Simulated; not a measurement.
# Simulated STM of Cr monolayer on V(100), started antiferromagnetic, part 2 of 4

Wanted: filled- and empty-state images of Cr monolayer on V(100), started antiferromagnetic.

Plane-wave DFT, PBE, built-in PAW (the session's first sound run).

So far, work function, upper face (eV): step 2 (relaxation) 3.94.

In doubt: warnings of the run leave room for a lower electronic state, so energies may not be the lowest and differences between runs may mislead.

## 3. Images and spectra

This step: plane-wave DFT, PBE, built-in PAW; Tersoff-Hamann images.

In the Tersoff-Hamann model the current follows the density of the states between the Fermi level and the bias, at the tip's place. That density is a faint tail, so the mesh is dense, empty bands are added and converged tightly, and narrow windows give the spectrum.

The input, input.yaml:

```yaml
crystal:
  lattice:
    - [4.2709249584, 0.0, 0.0]
    - [0.0, 4.2709249584, 0.0]
    - [0.0, 0.0, 24.4670980392]
  atoms:
    - { symbol: V, position: [0.0, 0.5, 0.347405319] }
    - { symbol: V, position: [0.5, 0.0, 0.347405319] }
    - { symbol: V, position: [0.0, 0.0, 0.4091208522] }
    - { symbol: V, position: [0.5, 0.5, 0.4091208522] }
    - { symbol: V, position: [0.0, 0.5, 0.4674660091] }
    - { symbol: V, position: [0.5, 0.0, 0.4674660091] }
    - { symbol: V, position: [0.0, 0.0, 0.5295076302] }
    - { symbol: V, position: [0.5, 0.5, 0.5295076931] }
    - { symbol: V, position: [0.0, 0.5, 0.5914816978] }
    - { symbol: V, position: [0.5, 0.0, 0.5914816978] }
    - { symbol: Cr, position: [0.0, 0.0, 0.6419500122], spin: 3.0 }
    - { symbol: Cr, position: [0.5, 0.5, 0.6419499808], spin: -3.0 }
magnetization:
  spin_polarized: true
kpoints:
  mp_grid: { grid: [14, 14, 1] }
hamiltonian:
  xc: pbe
scf:
  occupations: { method: fermi_dirac, width: 0.05 }
  convergence: { dr2_threshold: 1.0e-09 }
  n_extra_bands: 25
efield:
  axis: 3
  dipole_correction: true
  ramp_position: 0.97
  ramp_width: 0.06
output:
  band_densities:
    - { e_range: [-0.1, 0] }
    - { e_range: [-0.5, 0] }
    - { e_range: [-1.0, 0] }
    - { e_range: [0, 0.1] }
    - { e_range: [0, 0.5] }
    - { e_range: [0, 1.0] }
    - { e_range: [-2.0, -1.8] }
    - { e_range: [-1.8, -1.6] }
    - { e_range: [-1.6, -1.4] }
    - { e_range: [-1.4, -1.2] }
    - { e_range: [-1.2, -1.0] }
    - { e_range: [-1.0, -0.8] }
    - { e_range: [-0.8, -0.6] }
    - { e_range: [-0.6, -0.4] }
    - { e_range: [-0.4, -0.2] }
    - { e_range: [-0.2, 0.0] }
    - { e_range: [0.0, 0.2] }
    - { e_range: [0.2, 0.4] }
    - { e_range: [0.4, 0.6] }
    - { e_range: [0.6, 0.8] }
    - { e_range: [0.8, 1.0] }
    - { e_range: [1.0, 1.2] }
    - { e_range: [1.2, 1.4] }
    - { e_range: [1.4, 1.6] }
    - { e_range: [1.6, 1.8] }
    - { e_range: [1.8, 2.0] }
  band_residual_tolerance: 0.0001
  dos: { projected: true, e_range: [-5, 4] }
  write_potential: true
  write_density: true
  volumetric_format: npy
```

On the command line:

```bash
$ dft run input.yaml --threads 4 --pin off --max-ram 6144MiB --backend cpu --events-out ev --progress --plain --runs-dir out
```

Numbers of over 12 decimals in the logs are rounded to 6 here.

The log of the run:

```text
[...]
Crystal: 12 atoms, lattice volume = 446.299 Å³
Basis set: ecut = 420 eV, 8665 PW (Γ)
Bands: 104, of which v1, the nominal top of the filled ones, is band 79 counted from 1 (78 counted from 0)
Symmetry: 8 space group operations
k-points: 36 of 196
[...]
Starting moments: Σ|m| = 6 μB on 2 of 12 sites
[...]
SCF iter   1: F=—  HF=-35879.714021 eV  |F-HF|=—  |Δ(HF+E_count)|=         —  Δρ=7.47e-2 (↑7.47e-2 ↓7.47e-2)  dr2=4.00e2  dr2_m=3.09e0  M=0.000 μB ∫|m|=3.614 μB  β_m=0.30  ethr=3.10e-3  p=0.000 e·Å  D=2.33e-7 V/Å  ΔV_dip=-0.00 eV  dr2_dipole=1.15e-1  V_vac-E_F(+/−)=8.96/8.96 eV  ⟨swp⟩=9.2  Hψ=36704  notcnv=0  defer=21
[...]
SCF iter  28: F=-35873.201233 eV  HF=-35873.201233 eV  |F-HF|=2.84e-10  |Δ(HF+E_count)|=  2.18e-11  Δρ=9.26e-8 (↑9.26e-8 ↓8.69e-8)  dr2=3.39e-10  dr2_m=9.16e-12  M=-0.000 μB ∫|m|=5.124 μB  ethr=1.00e-12  p=-0.009 e·Å  D=-3.79e-3 V/Å  ΔV_dip=0.09 eV  dr2_dipole=5.29e-11  V_vac-E_F(+/−)=3.95/3.86 eV  ⟨swp⟩=2.5  Hψ=18760  notcnv=0
SCF 1 converged in 28 iterations: F = -35873.201233 eV  dr2 = 3.39e-10
[...]
Symmetry: 4 space group operations
k-points: 64 of 196
[...]
SCF iter   1: F=—  HF=-35873.201233 eV  |F-HF|=—  |Δ(HF+E_count)|=         —  Δρ=9.28e-8 (↑9.28e-8 ↓8.59e-8)  dr2=3.31e-10  dr2_m=9.25e-12  M=-0.000 μB ∫|m|=5.124 μB  ethr=1.00e-12  p=-0.009 e·Å  D=-3.79e-3 V/Å  ΔV_dip=0.09 eV  dr2_dipole=5.20e-11  V_vac-E_F(+/−)=3.95/3.86 eV  ⟨swp⟩=1.5  Hψ=54484  notcnv=0
efield: sawtooth ramp at fractional position 0.9700 (kept from the solve that this one continues, or follows in the run), width 0.0600; the density the first Hamiltonian is built on has a dipole p = -0.009 e·Å; the dipole correction subtracts the counter field D = -3.79e-3 V/Å, which shifts the + side's vacuum level by +0.09 eV against the − side's; the planar-averaged density in the ramp window peaks in size at 1.0e-5 e/Å³
[...]
SCF iter   2: F=—  HF=-35873.201233 eV  |F-HF|=—  |Δ(HF+E_count)|=   3.11e-8  Δρ=3.73e-6 (↑3.73e-6 ↓3.64e-6)  dr2=3.15e-6  dr2_m=8.42e-10  M=-0.000 μB ∫|m|=5.124 μB  β_m=0.30  ethr=1.00e-12  p=-0.009 e·Å  D=-3.80e-3 V/Å  ΔV_dip=0.09 eV  dr2_dipole=1.36e-6  V_vac-E_F(+/−)=3.95/3.86 eV  ⟨swp⟩=5.9  Hψ=34287  notcnv=0
[...]
SCF iter   5: F=-35873.201233 eV  HF=-35873.201233 eV  |F-HF|=2.10e-9  |Δ(HF+E_count)|=   5.24e-9  Δρ=1.49e-7 (↑1.45e-7 ↓1.49e-7)  dr2=1.93e-10  dr2_m=5.75e-11  M=-0.000 μB ∫|m|=5.124 μB  ethr=1.00e-12  p=-0.009 e·Å  D=-3.79e-3 V/Å  ΔV_dip=0.09 eV  dr2_dipole=1.01e-11  V_vac-E_F(+/−)=3.95/3.86 eV  ⟨swp⟩=1.0  Hψ=29621  notcnv=0
SCF 2 converged in 5 iterations: F = -35873.201233 eV  dr2 = 1.93e-10
[...]
NSCF: frozen V_eff on 36 k-points
[...]
SCF converged after 28 iterations
an eigenvalue changed by more than its tolerance at an iteration that met the thresholds in force, so the SCF went on 2 times, its first undamped step at iteration 22: the last check found none over its tolerance
Magnetization: -0.0001 μB (79.0000 up, 79.0000 down)
Absolute magnetization: 5.1789 μB (∫|ρ↑−ρ↓|, with the PAW one-centre terms)
[...]
Per-site moments (μB) at R_I (Å): [(-6.333938709935039e-5, 1.078851), (-6.333938709940463e-5, 1.078851), (-0.082064, 1.059576), (0.082108, 1.059576), (1.352483814085126e-5, 1.059576), (1.3524838140890404e-5, 1.059576), (-0.164240, 1.080360), (0.164243, 1.080359), (1.8841647091076288e-7, 1.017543), (1.8841647112673842e-7, 1.017543), (1.805773, 1.017543), (-1.805760, 1.017543)]
Free energy (F): -35873.201233 eV
[...]
Internal energy: -35873.085480 eV  (E = F + TS)
E sigma→0 (E₀):  -35873.143356 eV
Entropy (-TS):   -0.115753 eV (-9.646 meV/atom)
Fermi energy:    3.669366 eV
Dipole field:    D = -0.003800 V/Å  (p = -0.009372 e·Å, saw-weighted, corrected)
Work function:   Φ+ = 3.9517 eV   Φ− = 3.8587 eV
[...]
--- Band table (eV; the first three rows and the last of 72) ---
  k-point 0 ↑: bands = [... 75 lower, 3.6452, 3.6557, 3.9199, 3.9199, 3.9357, 3.9357, 4.0909, 4.0909, ... 21 higher]
  k-point 1 ↑: bands = [... 75 lower, 3.6072, 3.6324, 3.8341, 3.8868, 3.9324, 3.9520, 4.0624, 4.0691, ... 21 higher]
  k-point 2 ↑: bands = [... 75 lower, 3.5367, 3.6096, 3.7343, 3.7601, 3.9282, 3.9370, 3.9950, 4.0417, ... 21 higher]
  k-point 35 ↓: bands = [... 75 lower, 3.1648, 3.7476, 3.8054, 3.8309, 3.8959, 3.8959, 4.0771, 4.0771, ... 21 higher]
--- Band densities, each state counted as filled ---
  window                                       electrons  max residual (eV)  cut levels
  e_range: [-0.1, 0]                 0.744898 + 0.744898             3.5e-6           0
  e_range: [-0.5, 0]                 4.836735 + 4.836735             3.5e-6           0
  e_range: [-1, 0]                   9.882653 + 9.882653             3.5e-6           0
  e_range: [0, 0.1]                  0.596939 + 0.596939             6.9e-6           0
  e_range: [0, 0.5]                  5.321429 + 5.321429             1.9e-5           0
  e_range: [0, 1]                    8.826531 + 8.826531             4.8e-5           0
  e_range: [-2, -1.8]                1.071429 + 1.071429             2.7e-6           0
  e_range: [-1.8, -1.6]              1.979592 + 1.979592             2.3e-6           0
  e_range: [-1.6, -1.4]              2.214286 + 2.214286             2.8e-6           0
  e_range: [-1.4, -1.2]              1.923469 + 1.923469             2.5e-6           0
  e_range: [-1.2, -1]                2.260204 + 2.260204             2.2e-6           0
  e_range: [-1, -0.8]                2.142857 + 2.142857             2.2e-6           0
  e_range: [-0.8, -0.6]              1.954082 + 1.954082             2.6e-6           0
  e_range: [-0.6, -0.4]              2.489796 + 2.489796             2.0e-6           0
  e_range: [-0.4, -0.2]              1.836735 + 1.836735             2.1e-6           0
  e_range: [-0.2, 0]                 1.459184 + 1.459184             3.5e-6           0
  e_range: [0, 0.2]                  1.607143 + 1.607143             1.0e-5           0
  e_range: [0.2, 0.4]                2.551020 + 2.551020             1.1e-5           0
  e_range: [0.4, 0.6]                1.959184 + 1.959184             4.7e-5           0
  e_range: [0.6, 0.8]                1.642857 + 1.642857             4.8e-5           0
  e_range: [0.8, 1]                  1.066327 + 1.066327             4.4e-5           0
  e_range: [1, 1.2]                  0.913265 + 0.913265             4.7e-5           0
  e_range: [1.2, 1.4]                1.612245 + 1.612245             4.1e-5           0
  e_range: [1.4, 1.6]                2.316327 + 2.316327             4.5e-5           0
  e_range: [1.6, 1.8]                1.821429 + 1.821429             4.1e-6           0
  e_range: [1.8, 2]                  2.525510 + 2.525510             2.6e-6           0
```

Wall time 6 min (4 threads of Intel Xeon Platinum 8488C (Sapphire Rapids), shared host); peak memory 4 GiB; 23 min of CPU time.

This step gave:

```
energy at zero smearing        : -35873.1434 eV
work function, upper face      : 3.952 eV
work function, lower face      : 3.859 eV
dipole along the normal        : -0.009372 e·Å
decay constant at -0.1 V       : 1.008 Å⁻¹
decay constant at -0.5 V       : 1.002 Å⁻¹
decay constant at -1 V         : 1.036 Å⁻¹
decay constant at +0.1 V       : 1.014 Å⁻¹
decay constant at +0.5 V       : 1.004 Å⁻¹
decay constant at +1 V         : 0.9887 Å⁻¹
step between the vacuum levels : 0.09298 eV
```

Tip height over the top atom over a1 and a2. Constant current at the density 9.057e-07 e/Å^3, sample bias +0.1 V, tip polarisation 0.4 along the up spin.

Ten even steps from '_' (4.972 Å) to '@' (5.013 Å), each cell a mean:
```
@@@@@@@@@@@@@@@@@@%%%%%%%%%%%%##%%%%%%%%%%%%@@@@@@@@@@@@@@@@
@@@@@@@@@@@@@@@@%%%%%%%%##############%%%%%%%%@@@@@@@@@@@@@@
@@@@@@@@@@@@@@%%%%%%######################%%%%%%@@@@@@@@@@@@
@@@@@@@@@@%%%%%%######******************######%%%%%%@@@@@@@@
@@@@@@@@%%%%######****++++++++++++++++++****######%%%%@@@@@@
@@@@@@%%%%####****++++======------======++++****####%%%%@@@@
%%%%%%%%####****++====------::::::------====++****####%%%%%%
%%%%%%%%##****++++==----::::......::::----==++++****##%%%%%%
%%%%%%####**++++==--::::....______....::::--==++++**####%%%%
%%%%%%####**++====--::....__________....::--====++**####%%%%
%%%%######**++==----::..______________..::----==++**######%%
%%%%%%####**++==----::....__________....::----==++**####%%%%
%%%%%%####**++++==--::::..__________..::::--==++++**####%%%%
%%%%%%####****++====--::::..........::::--====++****####%%%%
%%%%%%%%####****++====----::::::::::----====++****####%%%%%%
@@%%%%%%%%####****++++====----------====++++****####%%%%%%%%
@@@@@@@@%%%%####****++++++==========++++++****####%%%%@@@@@@
@@@@@@@@@@%%%%######******++++++++++******######%%%%@@@@@@@@
@@@@@@@@@@@@%%%%%%########**********########%%%%%%@@@@@@@@@@
@@@@@@@@@@@@@@@@%%%%%%%%##############%%%%%%%%@@@@@@@@@@@@@@
@@@@@@@@@@@@@@@@@@%%%%%%%%%%%%##%%%%%%%%%%%%@@@@@@@@@@@@@@@@
@@@@@@@@@@@@@@@@@@%%%%%%%%%%%%%%%%%%%%%%%%%%@@@@@@@@@@@@@@@@
```
Columns: a1 from 0 to 0.967; rows upwards: a2 from 0 to 0.967.

Tip height over the top atom over a1 and a2. Constant current at the density 5.882e-05 e/Å^3, sample bias -0.1 V.

Ten even steps from '_' (2.976 Å) to '@' (3.018 Å), each cell a mean:
```
______..::--==++**##%%%%@@@@@@@@@@@@@@%%%%##**++==--::..____
__......::--==++**####%%%%@@@@@@@@@@%%%%####**++==--::......
::::::::--====++****####%%%%%%%%%%%%%%####****++====--::::::
------======++++****######################****++++======----
======++++++++**********************************++++++++====
******************++++++++++++++++++++++++++****************
##########******++++++====----------====++++++******########
%%%%%%%%####****++++==----::::::::::----==++++****####%%%%%%
@@@@@@%%%%####**++==--::::..........::::--==++**####%%%%@@@@
@@@@@@@@%%####**++==--::..__________..::--==++**####%%@@@@@@
@@@@@@@@%%%%##**++==--::..__________..::--==++**##%%%%@@@@@@
@@@@@@@@%%%%##**++==--::..__________..::--==++**##%%%%@@@@@@
@@@@@@%%%%####**++==--::......__......::--==++**####%%%%@@@@
%%%%%%%%####****++====--::::::::::::::--====++****####%%%%%%
############****++++======----------======++++****##########
******************++++++++==========++++++++****************
++++++++++++++**********************************++++++++++++
------====++++++******##################******++++++====----
::::::----==++++****####%%%%%%%%%%%%%%####****++++==----::::
......::::--==++**####%%%%@@@@@@@@@@%%%%####**++==--::::....
______..::--==++**####%%@@@@@@@@@@@@@@%%####**++==--::..____
______..::--==++**##%%%%@@@@@@@@@@@@@@%%%%##**++==--::..____
```
Columns: a1 from 0 to 0.967; rows upwards: a2 from 0 to 0.967.

Tip height over the top atom over a1 and a2. Constant current at the density 1.039e-06 e/Å^3, sample bias -0.1 V, tip polarisation 0.4 along the up spin.

Ten even steps from '_' (4.963 Å) to '@' (5.018 Å), each cell a mean:
```
@@@@@@@@@@@@@@@@%%%%%%%%%%##########%%%%%%%%%%@@@@@@@@@@@@@@
@@@@@@@@@@@@@@%%%%%%%%##################%%%%%%%%@@@@@@@@@@@@
@@@@@@@@@@@@%%%%%%########**********########%%%%%%@@@@@@@@@@
@@@@@@@@@@%%%%%%####********++++++********####%%%%%%@@@@@@@@
@@@@@@%%%%%%####******++++++======++++++******####%%%%%%@@@@
%%%%%%%%%%####****++++======------======++++****####%%%%%%%%
%%%%%%%%####****++====----::::::::::----====++****####%%%%%%
%%%%%%####****++====----::::......::::----====++****####%%%%
%%%%######**++++==--::::....______....::::--==++++**######%%
########****++====--::....__________....::--====++****######
########****++==----::..______________..::----==++****######
########****++====--::....__________....::--====++****######
%%%%####****++====--::::....______....::::--====++****####%%
%%%%%%####****++==----::::..........::::----==++****####%%%%
%%%%%%%%####**++++====----::::::::::----====++++**####%%%%%%
%%%%%%%%%%####****++======----------======++****####%%%%%%%%
@@@@@@%%%%%%####****++++++==========++++++****####%%%%%%@@@@
@@@@@@@@%%%%%%######******++++++++++******######%%%%%%@@@@@@
@@@@@@@@@@@@%%%%%%######**************######%%%%%%@@@@@@@@@@
@@@@@@@@@@@@@@%%%%%%%%##################%%%%%%%%@@@@@@@@@@@@
@@@@@@@@@@@@@@@@%%%%%%%%%%##########%%%%%%%%%%@@@@@@@@@@@@@@
@@@@@@@@@@@@@@@@%%%%%%%%%%##########%%%%%%%%%%@@@@@@@@@@@@@@
```
Columns: a1 from 0 to 0.967; rows upwards: a2 from 0 to 0.967.

Tip height over the top atom over a1 and a2. Constant current at the density 1.065e-05 e/Å^3, sample bias -1 V, tip polarisation 0.4 along the up spin.

Values in Å, 12 rows by 16 columns, each cell a mean:
```
5.005 5.006 5.006 5.005 5.005 5.004 5.004 5.003 5.003 5.004 5.004 5.004 5.005 5.006 5.006 5.005
5.006 5.006 5.005 5.004 5.003 5.002 5.002 5.001 5.001 5.001 5.002 5.003 5.004 5.005 5.005 5.006
5.005 5.005 5.004 5.002 5.000 4.999 4.997 4.996 4.996 4.997 4.998 5.000 5.001 5.003 5.004 5.005
5.005 5.004 5.002 5.000 4.998 4.995 4.993 4.992 4.992 4.992 4.994 4.996 4.999 5.001 5.003 5.004
5.004 5.004 5.001 4.998 4.995 4.992 4.989 4.987 4.987 4.988 4.991 4.993 4.997 5.000 5.003 5.004
5.004 5.003 5.001 4.998 4.994 4.991 4.987 4.985 4.984 4.986 4.989 4.992 4.996 4.999 5.002 5.004
5.004 5.003 5.001 4.998 4.994 4.991 4.988 4.985 4.985 4.986 4.989 4.992 4.996 4.999 5.002 5.004
5.004 5.004 5.002 4.999 4.996 4.993 4.991 4.989 4.988 4.990 4.992 4.994 4.997 5.000 5.003 5.004
5.005 5.004 5.003 5.001 4.999 4.997 4.995 4.994 4.994 4.994 4.996 4.998 5.000 5.002 5.004 5.005
5.006 5.005 5.004 5.003 5.001 5.000 4.999 4.998 4.998 4.998 4.999 5.001 5.002 5.004 5.005 5.006
5.006 5.006 5.006 5.005 5.004 5.003 5.003 5.002 5.002 5.003 5.003 5.003 5.004 5.005 5.006 5.006
5.005 5.006 5.006 5.006 5.005 5.005 5.004 5.004 5.004 5.004 5.004 5.005 5.005 5.006 5.006 5.005
```
Columns: a1 from 0 to 0.967; rows upwards: a2 from 0 to 0.967.

Density over a1 and a2. Constant height 5 Å over the top atom, sample bias -0.5 V, tip polarisation 0.4 along the up spin.

Ten even steps from '0' (7.52 × 1e-6 e/Å³) to '9' (7.98 × 1e-6 e/Å³), each cell a mean:
```
999999988877777777777888999999
999999988777766666777788999999
999999887776666666667778899999
999988877665555555556677888999
998888776655444444455667788889
888877665544333333344556677888
887776655433322222333455667778
777766554332211111223345566777
777665543322110001122334556677
776665443221100000112234456667
776665443221000000012234456667
776665443221100000112234456667
777665543321110001112334556677
777766544332211111223344566777
877776654433222222233445667777
888777665544333333344556677788
888887766554444444445566778888
999988877665555555556677888999
999998887766665556666778889999
999999888777666666677788899999
999999988877776667777888999999
999999988877777777777888999999
```
Columns: a1 from 0 to 0.967; rows upwards: a2 from 0 to 0.967.

(Continued in part 3 of 4.)

[Logs are printed without paths, hosts, clocks, repeated set-up lines and the standing remarks that a program may print on its own settings, such as how far it seeks lower states.]

[Hosts, paths, dates, database ids (printed as entryN), source tags and the programs' standing remarks are cut or masked in the printed files.]
